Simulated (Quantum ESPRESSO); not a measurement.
# 1T-ZrSSe, 1 layer: a series in biaxial strain, part 4 of 8

Wanted: a table for 1T-ZrSSe, 1 layer against biaxial strain, and what can be fitted to it.

Quantum ESPRESSO 7.5; plane-wave DFT, PBE, GBRV ultrasoft pseudopotentials.

So far. Step 2 (Relaxing cell and ions of the reference):  The last row is no step: it is a fresh SCF in the final cell with a new plane-wave basis, +0 meV from the row before. Step 3 (Relaxing the ions, -4 %): The relaxation lowers the energy by 18 meV an atom.

### 6. Band structure, -4 %

Bands along a path place the edges.

m0.bands.in

```
&control
  prefix = 'm0.bands'
  outdir = './out'
  pseudo_dir = './pseudo'
  calculation = 'bands'
  tefield = .true.
  dipfield = .true.
/
&system
  ibrav = 0
  nat = 3
  ntyp = 3
  ecutwfc = 40
  ecutrho = 200
  occupations = 'smearing'
  smearing = 'fd'
  degauss = 0.002
  edir = 3
  emaxpos = 0.97
  eopreg = 0.04
  eamp = 0.0
  nbnd = 18
/
&electrons
  conv_thr = 1e-07
  mixing_beta = 0.4
  electron_maxstep = 120
  mixing_mode = 'plain'
/
ATOMIC_SPECIES
  Se  78.9710  se_pbe_v1.uspp.F.UPF
  Zr  91.2240  zr_pbe_v1.uspp.F.UPF
  S   32.0600  s_pbe_v1.4.uspp.F.UPF
CELL_PARAMETERS angstrom
  3.59046325632000 0.00000000000000 0.00000000000000
  -1.79523162816000 3.10943239200000 0.00000000000000
  0.00000000000000 0.00000000000000 18.30225778000000
ATOMIC_POSITIONS crystal
  Se  0.666666666700 0.333333333300 0.413654899600
  Zr  0.000000000000 0.000000000000 0.506625287800
  S   0.333333333300 0.666666666700 0.586470445900
K_POINTS crystal_b
4
  0.0000000000 0.0000000000 0.0000000000 12
  0.5000000000 0.0000000000 0.0000000000 12
  0.3333333333 0.3333333333 0.0000000000 12
  0.0000000000 0.0000000000 0.0000000000 1
```

Launch:

```
> cp -r out/m0.scf.save out/m0.bands.save
> cp out/m0.scf.xml out/m0.bands.xml
> OMP_NUM_THREADS=1 mpirun -n 4 pw.x -nk 4 -in m0.bands.in > m0.bands.out
```

Output:

```text
[banner, memory and clock lines left out]
Program PWSCF v.7.5 starts

          URL

     Presently no symmetry can be used with electric field

     Atomic positions and unit cell read from directory:
     ./out/m0.bands.save/

     G-vector sticks info

     bravais-lattice index     =            0
     lattice parameter (alat)  =       6.7850  a.u.
     unit-cell volume          =    1378.9003 (a.u.)^3
     number of atoms/cell      =            3
     number of atomic types    =            3
     number of electrons       =        24.00
     number of Kohn-Sham states=           18
     kinetic-energy cutoff     =      40.0000  Ry
     charge density cutoff     =     200.0000  Ry
     Exchange-correlation=  SLA  PW   PBX  PBC
                           (   1   4   3   4   0   0   0)

     celldm(1)=   6.784992  celldm(2)=   0.000000  celldm(3)=   0.000000
     celldm(4)=   0.000000  celldm(5)=   0.000000  celldm(6)=   0.000000

     crystal axes: (cart. coord. in units of alat)
               a(1) = (   1.000000   0.000000   0.000000 )
               a(2) = (  -0.500000   0.866025   0.000000 )
               a(3) = (   0.000000   0.000000   5.097464 )

     reciprocal axes: (cart. coord. in units 2 pi/alat)
               b(1) = (  1.000000  0.577350 -0.000000 )
               b(2) = (  0.000000  1.154701  0.000000 )
               b(3) = (  0.000000 -0.000000  0.196176 )

     PseudoPot. # 1 for Se read from file:
     ./pseudo/se_pbe_v1.uspp.F.UPF
     Pseudo is Ultrasoft + core correction, Zval =  6.0
     Generated by new atomic code, or converted to UPF format
     Using radial grid of  877 points,  6 beta functions with:
                l(1) =   0
                l(2) =   0
                l(3) =   1
                l(4) =   1
                l(5) =   2
                l(6) =   2
     Q(r) pseudized with  8 coefficients,  rinner =    1.300   1.300   1.300
                                                       1.300   1.300

     PseudoPot. # 2 for Zr read from file:
     ./pseudo/zr_pbe_v1.uspp.F.UPF
     Pseudo is Ultrasoft + core correction, Zval = 12.0
     Generated by new atomic code, or converted to UPF format
     Using radial grid of  887 points,  6 beta functions with:
                l(1) =   0
                l(2) =   0
                l(3) =   1
                l(4) =   1
                l(5) =   2
                l(6) =   2
     Q(r) pseudized with  6 coefficients,  rinner =    1.200   1.200   1.200
                                                       1.200   1.200

     PseudoPot. # 3 for S  read from file:
     ./pseudo/s_pbe_v1.4.uspp.F.UPF
     Pseudo is Ultrasoft + core correction, Zval =  6.0
     Generated by new atomic code, or converted to UPF format
     Using radial grid of  907 points,  6 beta functions with:
                l(1) =   0
                l(2) =   0
                l(3) =   1
                l(4) =   1
                l(5) =   2
                l(6) =   2
     Q(r) pseudized with  8 coefficients,  rinner =    1.300   1.300   1.300
                                                       1.300   1.300

     atomic species   valence    mass     pseudopotential
     Se                6.00    78.97100     Se( 1.00)
     Zr               12.00    91.22400     Zr( 1.00)
     S                 6.00    32.06000     S ( 1.00)

     No symmetry found

   Cartesian axes

     site n.     atom                  positions (alat units)
         1        Se     tau(   1) = (   0.5000000   0.2886751   2.1085910  )
         2        Zr     tau(   2) = (   0.0000000   0.0000000   2.5825042  )
         3        S      tau(   3) = (  -0.0000000   0.5773503   2.9895121  )

     number of k points=    37  Fermi-Dirac smearing, width (Ry)=  0.0020
                       cart. coord. in units 2pi/alat
        k(    1) = (   0.0000000   0.0000000   0.0000000), wk =   0.0540541
        k(    2) = (   0.0416667   0.0240563   0.0000000), wk =   0.0540541
        k(    3) = (   0.0833333   0.0481125   0.0000000), wk =   0.0540541
        k(    4) = (   0.1250000   0.0721688   0.0000000), wk =   0.0540541
        k(    5) = (   0.1666667   0.0962250   0.0000000), wk =   0.0540541
        k(    6) = (   0.2083333   0.1202813   0.0000000), wk =   0.0540541
        k(    7) = (   0.2500000   0.1443376   0.0000000), wk =   0.0540541
        k(    8) = (   0.2916667   0.1683938   0.0000000), wk =   0.0540541
        k(    9) = (   0.3333333   0.1924501   0.0000000), wk =   0.0540541
        k(   10) = (   0.3750000   0.2165064   0.0000000), wk =   0.0540541
        k(   11) = (   0.4166667   0.2405626   0.0000000), wk =   0.0540541
        k(   12) = (   0.4583333   0.2646189   0.0000000), wk =   0.0540541
        k(   13) = (   0.5000000   0.2886751   0.0000000), wk =   0.0540541
        k(   14) = (   0.4861111   0.3127314   0.0000000), wk =   0.0540541
        k(   15) = (   0.4722222   0.3367877   0.0000000), wk =   0.0540541
        k(   16) = (   0.4583333   0.3608439   0.0000000), wk =   0.0540541
        k(   17) = (   0.4444444   0.3849002   0.0000000), wk =   0.0540541
        k(   18) = (   0.4305556   0.4089564   0.0000000), wk =   0.0540541
        k(   19) = (   0.4166667   0.4330127   0.0000000), wk =   0.0540541
        k(   20) = (   0.4027778   0.4570690   0.0000000), wk =   0.0540541
        k(   21) = (   0.3888889   0.4811252   0.0000000), wk =   0.0540541
        k(   22) = (   0.3750000   0.5051815   0.0000000), wk =   0.0540541
        k(   23) = (   0.3611111   0.5292377   0.0000000), wk =   0.0540541
        k(   24) = (   0.3472222   0.5532940   0.0000000), wk =   0.0540541
        k(   25) = (   0.3333333   0.5773503   0.0000000), wk =   0.0540541
        k(   26) = (   0.3055556   0.5292377   0.0000000), wk =   0.0540541
        k(   27) = (   0.2777778   0.4811252   0.0000000), wk =   0.0540541
        k(   28) = (   0.2500000   0.4330127   0.0000000), wk =   0.0540541
        k(   29) = (   0.2222222   0.3849002   0.0000000), wk =   0.0540541
        k(   30) = (   0.1944444   0.3367877   0.0000000), wk =   0.0540541
        k(   31) = (   0.1666667   0.2886751   0.0000000), wk =   0.0540541
        k(   32) = (   0.1388889   0.2405626   0.0000000), wk =   0.0540541
        k(   33) = (   0.1111111   0.1924501   0.0000000), wk =   0.0540541
        k(   34) = (   0.0833333   0.1443376   0.0000000), wk =   0.0540541
        k(   35) = (   0.0555556   0.0962250   0.0000000), wk =   0.0540541
        k(   36) = (   0.0277778   0.0481125   0.0000000), wk =   0.0540541
        k(   37) = (   0.0000000   0.0000000   0.0000000), wk =   0.0540541

     Dense  grid:    65927 G-vectors     FFT dimensions: (  32,  32, 160)

[...]
3.6012   3.9698

          k = 0.1250 0.0722 0.0000 (  5862 PWs)   bands (ev):

   -50.2126 -28.2920 -28.1828 -28.1458 -13.9779 -13.1500  -5.2402  -4.2057
    -3.6715  -2.2811  -1.9327  -1.3620   0.2463   0.8293   1.0393   3.0172
     3.5770   4.1792

          k = 0.1667 0.0962 0.0000 (  5864 PWs)   bands (ev):

   -50.2100 -28.2845 -28.2157 -28.1529 -13.8585 -13.1410  -5.0846  -4.4029
    -3.6362  -2.6712  -2.0088  -1.5601   0.1248   1.0778   1.2109   2.8870
     3.5731   4.4193

          k = 0.2083 0.1203 0.0000 (  5870 PWs)   bands (ev):

   -50.2070 -28.2769 -28.2526 -28.1613 -13.7180 -13.1276  -4.9286  -4.5454
    -3.6099  -3.2019  -2.0146  -1.7215  -0.0289   1.3020   1.3730   2.9069
     3.6020   4.6854

          k = 0.2500 0.1443 0.0000 (  5904 PWs)   bands (ev):

   -50.2038 -28.2970 -28.2636 -28.1702 -13.5686 -13.1058  -4.8931  -4.5337
    -3.6864  -3.6016  -2.0996  -1.8364  -0.1921   1.4965   1.5360   3.0777
     3.6649   4.9782

          k = 0.2917 0.1684 0.0000 (  5902 PWs)   bands (ev):

   -50.2005 -28.3364 -28.2548 -28.1791 -13.4302 -13.0656  -5.0036  -4.4434
    -4.0055  -3.6144  -2.2587  -1.9050  -0.3415   1.6661   1.7136   3.3654
     3.7515   5.2794

          k = 0.3333 0.1925 0.0000 (  5906 PWs)   bands (ev):

   -50.1974 -28.3735 -28.2459 -28.1873 -13.3292 -12.9920  -5.1941  -4.5211
    -3.9870  -3.6441  -2.4527  -1.9362  -0.4647   1.8182   1.9122   3.7265
     3.8453   5.4050

          k = 0.3750 0.2165 0.0000 (  5914 PWs)   bands (ev):

   -50.1948 -28.4051 -28.2382 -28.1944 -13.2747 -12.8891  -5.4397  -4.5747
    -3.8792  -3.6814  -2.6217  -1.9434  -0.5609   1.9551   2.1285   3.9308
     4.1116   5.1822

          k = 0.4167 0.2406 0.0000 (  5912 PWs)   bands (ev):

   -50.1928 -28.4293 -28.2322 -28.1998 -13.2498 -12.7877  -5.6659  -4.5428
    -3.8572  -3.7160  -2.7087  -1.9396  -0.6321   2.0700   2.3467   3.9972
     4.4167   4.9336

          k = 0.4583 0.2646 0.0000 (  5908 PWs)   bands (ev):

   -50.1916 -28.4444 -28.2285 -28.2032 -13.2391 -12.7160  -5.8182  -4.4691
    -3.9221  -3.7400  -2.7182  -1.9340  -0.6775   2.1488   2.5280   4.0385
     4.4084   4.9292

          k = 0.5000 0.2887 0.0000 (  5906 PWs)   bands (ev):

   -50.1911 -28.4495 -28.2272 -28.2044 -13.2361 -12.6903  -5.8715  -4.4245
    -3.9709  -3.7485  -2.7109  -1.9316  -0.6935   2.1771   2.6035   4.0524
     4.3349   4.9558

          k = 0.4861 0.3127 0.0000 (  5910 PWs)   bands (ev):

   -50.1911 -28.4487 -28.2271 -28.2059 -13.2323 -12.6914  -5.8621  -4.4316
    -3.9663  -3.7487  -2.7093  -1.9931  -0.6428   2.1678   2.5907   4.0053
     4.3718   4.9779

          k = 0.4722 0.3368 0.0000 (  5910 PWs)   bands (ev):

   -50.1909 -28.4464 -28.2267 -28.2106 -13.2213 -12.6949  -5.8343  -4.4523
    -3.9532  -3.7480  -2.7066  -2.1526  -0.5145   2.1424   2.5527   3.9011
     4.4462   5.0436

          k = 0.4583 0.3608 0.0000 (  5918 PWs)   bands (ev):

   -50.1907 -28.4425 -28.2261 -28.2181 -13.2035 -12.7005  -5.7884  -4.4850
    -3.9332  -3.7436  -2.7091  -2.3656  -0.3470   2.1071   2.4908   3.7783
     4.5181   5.1544

          k = 0.4444 0.3849 0.0000 (  5908 PWs)   bands (ev):

   -50.1904 -28.4371 -28.2283 -28.2251 -13.1795 -12.7081  -5.7251  -4.5267
    -3.9101  -3.7317  -2.7369  -2.5875  -0.1639   2.0678   2.4071   3.6570
     4.5657   5.3131

          k = 0.4306 0.4090 0.0000 (  5914 PWs)   bands (ev):

   -50.1901 -28.4303 -28.2407 -28.2243 -13.1505 -12.7175  -5.6457  -4.5736
    -3.8904  -3.7086  -2.8940  -2.6994   0.0243   2.0273   2.3050   3.5519
     4.5796   5.5164

          k = 0.4167 0.4330 0.0000 (  5902 PWs)   bands (ev):

   -50.1897 -28.4222 -28.2550 -28.2232 -13.1179 -12.7282  -5.5515  -4.6216
    -3.8850  -3.6721  -3.1195  -2.7469   0.2146   1.9843   2.1884   3.4760
     4.5597   5.7547

          k = 0.4028 0.4571 0.0000 (  5901 PWs)   bands (ev):

   -50.1893 -28.4128 -28.2707 -28.2221 -13.0836 -12.7398  -5.4446  -4.6664
    -3.9129  -3.6242  -3.3146  -2.8035   0.4065   1.9337   2.0623   3.4397
     4.5082   6.0160

          k = 0.3889 0.4811 0.0000 (  5905 PWs)   bands (ev):

   -50.1889 -28.4024 -28.2873 -28.2210 -13.0498 -12.7513  -5.3278  -4.7042
    -4.0013  -3.5745  -3.4322  -2.8746   0.6007   1.8677   1.9346   3.4491
     4.4278   6.2817

          k = 0.3750 0.5052 0.0000 (  5901 PWs)   bands (ev):

   -50.1885 -28.3911 -28.3041 -28.2201 -13.0192 -12.7615  -5.2057  -4.7307
    -4.1507  -3.5496  -3.4417  -2.9582   0.7977   1.7684   1.8269   3.5043
     4.3215   6.4572

          k = 0.3611 0.5292 0.0000 (  5901 PWs)   bands (ev):

   -50.1882 -28.3790 -28.3206 -28.2193 -12.9949 -12.7691  -5.0880  -4.7386
    -4.3238  -3.5426  -3.3849  -3.0495   0.9954   1.6430   1.7399   3.5993
     4.1945   6.5054

          k = 0.3472 0.5533 0.0000 (  5911 PWs)   bands (ev):

   -50.1880 -28.3667 -28.3358 -28.2188 -12.9798 -12.7730  -4.9970  -4.7132
    -4.4860  -3.5334  -3.3126  -3.1416   1.1835   1.5241   1.6586   3.7218
     4.0557   6.5198

          k = 0.3333 0.5774 0.0000 (  5907 PWs)   bands (ev):

   -50.1880 -28.3581 -28.3454 -28.2186 -12.9749 -12.7738  -4.9638  -4.6629
    -4.5857  -3.5284  -3.2520  -3.2102   1.2890   1.4651   1.6075   3.8185
     3.9544   6.5228

          k = 0.3056 0.5292 0.0000 (  5893 PWs)   bands (ev):

   -50.1883 -28.3759 -28.3229 -28.2195 -12.9899 -12.7783  -5.0547  -4.7278
    -4.3670  -3.5556  -3.3583  -3.0607   1.1189   1.3741   1.8833   3.5723
     4.2103   6.5151

          k = 0.2778 0.4811 0.0000 (  5893 PWs)   bands (ev):

   -50.1893 -28.3886 -28.2948 -28.2223 -13.0231 -12.8099  -5.1558  -4.7084
    -4.1334  -3.5723  -3.4420  -2.8736   0.9200   1.2449   2.2137   3.3246
     4.4543   6.4867

          k = 0.2500 0.4330 0.0000 (  5889 PWs)   bands (ev):

   -50.1911 -28.3892 -28.2676 -28.2269 -13.0650 -12.8817  -5.1527  -4.6780
    -3.9914  -3.5995  -3.4027  -2.6646   0.7399   1.1360   2.4015   3.1677
     4.5194   6.4049

          k = 0.2222 0.3849 0.0000 (  5877 PWs)   bands (ev):

   -50.1937 -28.3771 -28.2453 -28.2303 -13.1240 -12.9809  -5.0484  -4.6416
    -3.9527  -3.6810  -3.1804  -2.4412   0.5855   1.0342   2.4327   3.0600
     4.3608   6.0840

          k = 0.1944 0.3368 0.0000 (  5873 PWs)   bands (ev):

   -50.1969 -28.3530 -28.2467 -28.2142 -13.2390 -13.0569  -4.9094  -4.5422
    -4.0966  -3.5749  -2.9348  -2.2215   0.4747   0.9337   2.3331   2.9928
     4.0367   5.6908

          k = 0.1667 0.2887 0.0000 (  5873 PWs)   bands (ev):

   -50.2006 -28.3191 -28.2565 -28.1938 -13.4085 -13.0955  -4.7977  -4.5118
    -4.1058  -3.3996  -2.6783  -2.0335   0.4225   0.8466   2.1007   3.0306
     3.6480   5.2901

          k = 0.1389 0.2406 0.0000 (  5887 PWs)   bands (ev):

   -50.2045 -28.2800 -28.2663 -28.1760 -13.5939 -13.1187  -4.7246  -4.6756
    -3.8491  -3.1750  -2.3929  -1.9064   0.4218   0.7854   1.8040   3.1455
     3.2917   4.9203

          k = 0.1111 0.1925 0.0000 (  5875 PWs)   bands (ev):

   -50.2082 -28.2792 -28.2357 -28.1613 -13.7715 -13.1349  -4.9608  -4.5105
    -3.6942  -2.7949  -2.1148  -1.8207   0.4427   0.7346   1.5017   3.0524
     3.2975   4.5911

          k = 0.0833 0.1443 0.0000 (  5865 PWs)   bands (ev):

   -50.2115 -28.2886 -28.1963 -28.1500 -13.9254 -13.1465  -5.1684  -4.2985
    -3.6725  -2.3353  -2.0014  -1.5860   0.4566   0.6449   1.2142   3.0226
     3.4394   4.2983

          k = 0.0556 0.0962 0.0000 (  5863 PWs)   bands (ev):

   -50.2141 -28.2962 -28.1641 -28.1420 -14.0438 -13.1545  -5.3281  -4.0580
    -3.6986  -2.3026  -1.6060  -1.2603   0.4417   0.5001   0.9461   3.1982
     3.5519   4.0377

          k = 0.0278 0.0481 0.0000 (  5863 PWs)   bands (ev):

   -50.2158 -28.3011 -28.1430 -28.1372 -14.1182 -13.1593  -5.4283  -3.8379
    -3.7271  -2.4664  -1.1145  -0.9905   0.3424   0.3665   0.7457   3.4760
     3.6188   3.8366

          k = 0.0000 0.0000 0.0000 (  5877 PWs)   bands (ev):

   -50.2163 -28.3027 -28.1356 -28.1356 -14.1436 -13.1609  -5.4624  -3.7385
    -3.7385  -2.5523  -0.8791  -0.8791   0.2738   0.2738   0.6847   3.6376
     3.6376   3.7600

     XML data file, pseudopotentials, collected wavefunctions

                                        0.00s GPU  (     579 calls)
[key lines of the parts left out:]
Dipole field         -0.0000 Ry au,
```

The job ended after 26 s (4 MPI ranks of Arm Neoverse V1, shared host; peak memory 0.31 GiB).

This step gave:

```
valence top, on the run's zero : -0.8791 eV
```

Band numbers count within the set of bands kept for display. Electronic bands along the path, in eV, zero at the highest filled level of the SCF mesh; v1 is the highest filled band, c1 the lowest empty one:

| point | v4 | v3 | v2 | v1 | c1 | c2 | c3 | c4 |
| --- | --- | --- | --- | --- | --- | --- | --- | --- |
| Γ | -2.86 | -1.67 | 0.00 | 0.00 | 1.15 | 1.15 | 1.56 | 4.52 |
| halfway | -2.81 | -2.72 | -1.22 | -0.96 | 0.69 | 2.38 | 2.42 | 3.96 |
| M | -3.09 | -2.87 | -1.83 | -1.05 | 0.19 | 3.06 | 3.48 | 4.93 |
| halfway | -3.01 | -2.79 | -2.24 | -1.87 | 1.09 | 2.86 | 3.07 | 4.36 |
| K | -3.71 | -2.65 | -2.37 | -2.33 | 2.17 | 2.34 | 2.49 | 4.70 |
| halfway | -3.23 | -2.52 | -1.80 | -1.15 | 1.30 | 1.73 | 2.98 | 3.91 |
| Γ | -2.86 | -1.67 | 0.00 | 0.00 | 1.15 | 1.15 | 1.56 | 4.52 |

Along this path the valence top lies at Γ and the conduction bottom at M.

[end of part 4 of 8]

[Logs are printed without paths, hosts, clocks, repeated set-up lines and the standing remarks that a program may print on its own settings, such as how far it seeks lower states.]

[Hosts, paths, dates, database ids (printed as entryN), source tags and the programs' standing remarks are cut or masked in the printed files.]

[Maps of the electrostatic potential energy from the unnamed code leave out the sawtooth potential of an applied field or a dipole correction, so their vacuum need not be flat; planar profiles and work functions include it.]
